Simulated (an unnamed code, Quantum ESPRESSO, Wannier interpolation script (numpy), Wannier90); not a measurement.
# 1 ML V on Ta(001), 1 substrate layers: anomalous Hall and Nernst conductivities from Wannier functions, part 2 of 3

How large a transverse current does the Berry curvature of 1 ML V on Ta(001), 1 substrate layers drive, and how does it follow the filling?

Quantum ESPRESSO and Wannier90; PBE, plane waves, spinors with spin–orbit coupling; Wannier interpolation.

So far. Step 2 (SCF on spinors): The run ends ferromagnetic, in the typed pattern.

## (7) Check of the interpolation

Level of this step: PBE plane-wave DFT on spinors with spin-orbit coupling, PseudoDojo norm-conserving fully relativistic potentials; Wannier interpolation (Wannier90).

Before any sum the model is held against the path.

w.win reads:

```
(the same file with)
geninterp = true
```

The run is started by

```
$ OMP_NUM_THREADS=1 postw90.x w > geninterp.out
```

The program printed:

```text
[excerpt: banners, tables of k-points and intermediate centres left out]
                                    SYSTEM
                                    ------
                              Lattice Vectors (Ang)
                    a_1     3.302560   0.000000   0.000000
                    a_2     0.000000   3.302560   0.000000
                    a_3     0.000000   0.000000  15.489875
                   Unit Cell Volume:     168.94656  (Ang^3)
                        Reciprocal-Space Vectors (Ang^-1)
                    b_1     1.902520   0.000000   0.000000
                    b_2     0.000000   1.902520   0.000000
                    b_3     0.000000   0.000000   0.405632
 *----------------------------------------------------------------------------*
 |   Site       Fractional Coordinate          Cartesian Coordinate (Ang)     |
 +----------------------------------------------------------------------------+
 | ta   1   0.00000   0.00000   0.45191   |    0.00000   0.00000   7.00000    |
 | v    1   0.50000   0.50000   0.54809   |    1.65128   1.65128   8.48988    |
 *----------------------------------------------------------------------------*
 *-------------------------------- POSTW90 -----------------------------------*
 |  Number of Wannier Functions               :                36             |
 |  Number of electrons per state             :                 1             |
 |  Scissor shift applied to conduction bands :             0.000             |
 |  Number of valence bands                   :       not defined             |
 |  Fermi energy (eV)                         :             0.000             |
 |  Output verbosity (1=low, 5=high)          :                 1             |
 |  Timing Level (1=low, 5=high)              :                 1             |
[... cut ...]
 *----------------------------------------------------------------------------*
 *----------------------------------------------------------------------------*
 *------------------------Generic Band Interpolation--------------------------*
 |  Compute Properties at given k-points      :                 T             |
 |  Calculate band gradients                  :                 F             |
 |  Write data into a single file             :                 T             |
 *----------------------------------------------------------------------------*
 *---------------------------------- K-MESH ----------------------------------*
 +----------------------------------------------------------------------------+
 |                    Distance to Nearest-Neighbour Shells                    |
 |                    ------------------------------------                    |
 |          Shell             Distance (Ang^-1)          Multiplicity         |
 |          -----             -----------------          ------------         |
 +----------------------------------------------------------------------------+
 | The b-vectors are chosen automatically                                     |
 | The following shells are used:                       1,  2                 |
 +----------------------------------------------------------------------------+
 |                        Shell   # Nearest-Neighbours                        |
 |                        -----   --------------------                        |
 |                          1               2                                 |
 |                          2               4                                 |
 +----------------------------------------------------------------------------+
 | Completeness relation is fully satisfied [Eq. (B1), PRB 56, 12847 (1997)]  |
 +----------------------------------------------------------------------------+
 |                  b_k Vectors (Ang^-1) and Weights (Ang^2)                  |
 |                  ----------------------------------------                  |
 |            No.         b_k(x)      b_k(y)      b_k(z)        w_b           |
 |            ---        --------------------------------     --------        |
 +----------------------------------------------------------------------------+
 |                           b_k Directions (Ang^-1)                          |
 |                           -----------------------                          |
 |            No.           x           y           z                         |
 |            ---        --------------------------------                     |
 +----------------------------------------------------------------------------+
 Reading restart information from file w.chk :
 written on   at 00:31:51 ... done
 *---------------------------------------------------------------------------*
 |                      Generic Band Interpolation routines                  |
 *---------------------------------------------------------------------------*
 |                                All done.                                  |
 *---------------------------------------------------------------------------*
 *===========================================================================*
 *===========================================================================*
 All done: postw90 exiting
```

Wannier model against the run's bands. The electronic bands at the labelled points (eV, zero at the Fermi level; # counts the bands kept):

```csv
point,#7,#8,#9,#10,#11,#12,#13,#14
Γ,-0.39,-0.28,-0.23,-0.15,-0.02,0.62,0.80,1.08
halfway,-0.59,-0.57,-0.49,-0.38,0.12,0.68,0.75,0.84
X,-0.80,-0.72,-0.52,-0.47,0.16,0.44,0.83,1.27
halfway,-1.40,-0.71,-0.32,0.11,0.31,0.90,0.99,1.05
M,-0.98,-0.80,0.34,0.43,0.88,1.14,1.30,1.50
halfway,-1.18,-0.88,-0.54,-0.24,-0.22,0.36,0.78,0.80
Γ,-0.39,-0.28,-0.23,-0.15,-0.02,0.62,0.80,1.08
```

The same for DFT:

```csv
point,#7,#8,#9,#10,#11,#12,#13,#14
Γ,-0.39,-0.28,-0.23,-0.15,-0.02,0.62,0.80,1.08
X,-0.80,-0.72,-0.52,-0.47,0.16,0.44,0.83,1.27
M,-0.98,-0.80,0.34,0.43,0.88,1.14,1.30,1.50
Γ,-0.39,-0.28,-0.23,-0.15,-0.02,0.62,0.80,1.08
```

Read from the output:

| Item | Value |
| --- | --- |
| miss along the path near the Fermi energy, r.m.s. | 0.0238 eV |
| miss along the path near the Fermi energy, largest | 0.141 eV |

## (8) Hall conductivity by postw90

postw90 sums the same curvature point by point at zero temperature, here on a coarse mesh as a check of size and sign.

w.win reads:

```
(the same file with)
berry = true
berry_task = ahc
berry_kmesh = 48 48 1
berry_curv_adpt_kmesh = 5
berry_curv_adpt_kmesh_thresh = 200
fermi_energy_min = -0.5299
fermi_energy_max = 1.4701
fermi_energy_step = 0.1
```

The run is started by

```
$ OMP_NUM_THREADS=1 mpirun -n 4 postw90.x w > ahc.out
```

The program printed:

```text
[excerpt: banners, tables of k-points and intermediate centres left out]
                                    SYSTEM
                                    ------
                              Lattice Vectors (Ang)
                    a_1     3.302560   0.000000   0.000000
                    a_2     0.000000   3.302560   0.000000
                    a_3     0.000000   0.000000  15.489875
                   Unit Cell Volume:     168.94656  (Ang^3)
                        Reciprocal-Space Vectors (Ang^-1)
                    b_1     1.902520   0.000000   0.000000
                    b_2     0.000000   1.902520   0.000000
                    b_3     0.000000   0.000000   0.405632
 *----------------------------------------------------------------------------*
 |   Site       Fractional Coordinate          Cartesian Coordinate (Ang)     |
 +----------------------------------------------------------------------------+
 | ta   1   0.00000   0.00000   0.45191   |    0.00000   0.00000   7.00000    |
 | v    1   0.50000   0.50000   0.54809   |    1.65128   1.65128   8.48988    |
 *----------------------------------------------------------------------------*
 *-------------------------------- POSTW90 -----------------------------------*
 |  Number of Wannier Functions               :                36             |
 |  Number of electrons per state             :                 1             |
 |  Scissor shift applied to conduction bands :             0.000             |
 |  Number of valence bands                   :       not defined             |
 |  Fermi energy     :      21 steps from   -0.530 to    1.470 eV             |
 |  Output verbosity (1=low, 5=high)          :                 1             |
 |  Timing Level (1=low, 5=high)              :                 1             |
[... cut ...]
 ==========    -0.0000    -0.0000  -149.0346
 Fermi energy (ev):    0.4701
  Points triggering refinement:    0( 0.00%)
 AHC (S/cm)       x          y          z
 ==========     0.0000    -0.0000  -127.9380
 Fermi energy (ev):    0.5701
  Points triggering refinement:    8( 0.35%)
 AHC (S/cm)       x          y          z
 ==========     0.0000    -0.0000   -79.9305
 Fermi energy (ev):    0.6701
  Points triggering refinement:    0( 0.00%)
 AHC (S/cm)       x          y          z
 ==========     0.0000    -0.0000    40.1151
 Fermi energy (ev):    0.7701
  Points triggering refinement:    0( 0.00%)
 AHC (S/cm)       x          y          z
 ==========     0.0000    -0.0000   250.8826
 Fermi energy (ev):    0.8701
  Points triggering refinement:    0( 0.00%)
 AHC (S/cm)       x          y          z
 ==========     0.0000    -0.0000  -217.2512
 Fermi energy (ev):    0.9701
  Points triggering refinement:    0( 0.00%)
 AHC (S/cm)       x          y          z
 ==========     0.0000    -0.0000  -117.4539
 Fermi energy (ev):    1.0701
  Points triggering refinement:    0( 0.00%)
 AHC (S/cm)       x          y          z
 ==========     0.0000    -0.0000    25.2626
 Fermi energy (ev):    1.1701
  Points triggering refinement:    0( 0.00%)
 AHC (S/cm)       x          y          z
 ==========     0.0000    -0.0000   337.4904
 Fermi energy (ev):    1.2701
  Points triggering refinement:    0( 0.00%)
 AHC (S/cm)       x          y          z
 ==========     0.0000    -0.0000   427.8360
 Fermi energy (ev):    1.3701
  Points triggering refinement:    8( 0.35%)
 AHC (S/cm)       x          y          z
 ==========    -0.0000    -0.0000   514.6566
 Fermi energy (ev):    1.4701
  Points triggering refinement:   24( 1.04%)
 AHC (S/cm)       x          y          z
 ==========     0.0000    -0.0000   760.9738
 *===========================================================================*
 *===========================================================================*
 All done: postw90 exiting
```

T = 0 K, mesh [48, 48, 1]. Anomalous Hall conductivity, xy against shift of the Fermi energy, zero at the Fermi energy typed for the model:

```csv
shift of the Fermi energy (eV),"anomalous Hall conductivity, xy (e²/h)"
-1.000,-0.924
-0.900,-2.23
-0.800,-2.49
-0.700,0.452
-0.600,3.54
-0.500,-0.29
-0.400,1.39
-0.300,1.02
-0.200,-1.56
-0.100,-0.596
0.000,-0.511
0.100,-0.319
0.200,0.16
0.300,1.00
0.400,-0.869
0.500,-0.47
0.600,0.101
0.700,1.35
0.800,1.71
0.900,2.06
1.000,3.04
```

The scan is centred on the Fermi energy typed for the model. At zero temperature and on this coarse mesh it is a rough check: at zero shift it gives -0.511 against -0.459 from the script's dense sum, whose Fermi energy is moved by +37 meV.

(Part 2 of 3 ends here.)

[Logs and program files are shortened in this print: banners, set-up blocks, solver, clock and traceback lines can be left out without a mark of their own.]

[Logs are printed without paths, hosts, clocks, repeated set-up lines and the standing remarks that a program may print on its own settings, such as how far it seeks lower states.]

[Hosts, paths, dates, database ids (printed as entryN), source tags and the programs' standing remarks are cut or masked in the printed files.]

[Where a cell is said to come from a database of computed structures, the database is the Materials Project.]

[Lattice constants of own cells that a recipe calls measured were typed without a cited source.]

[This study's Quantum ESPRESSO runs used version 7.5.]
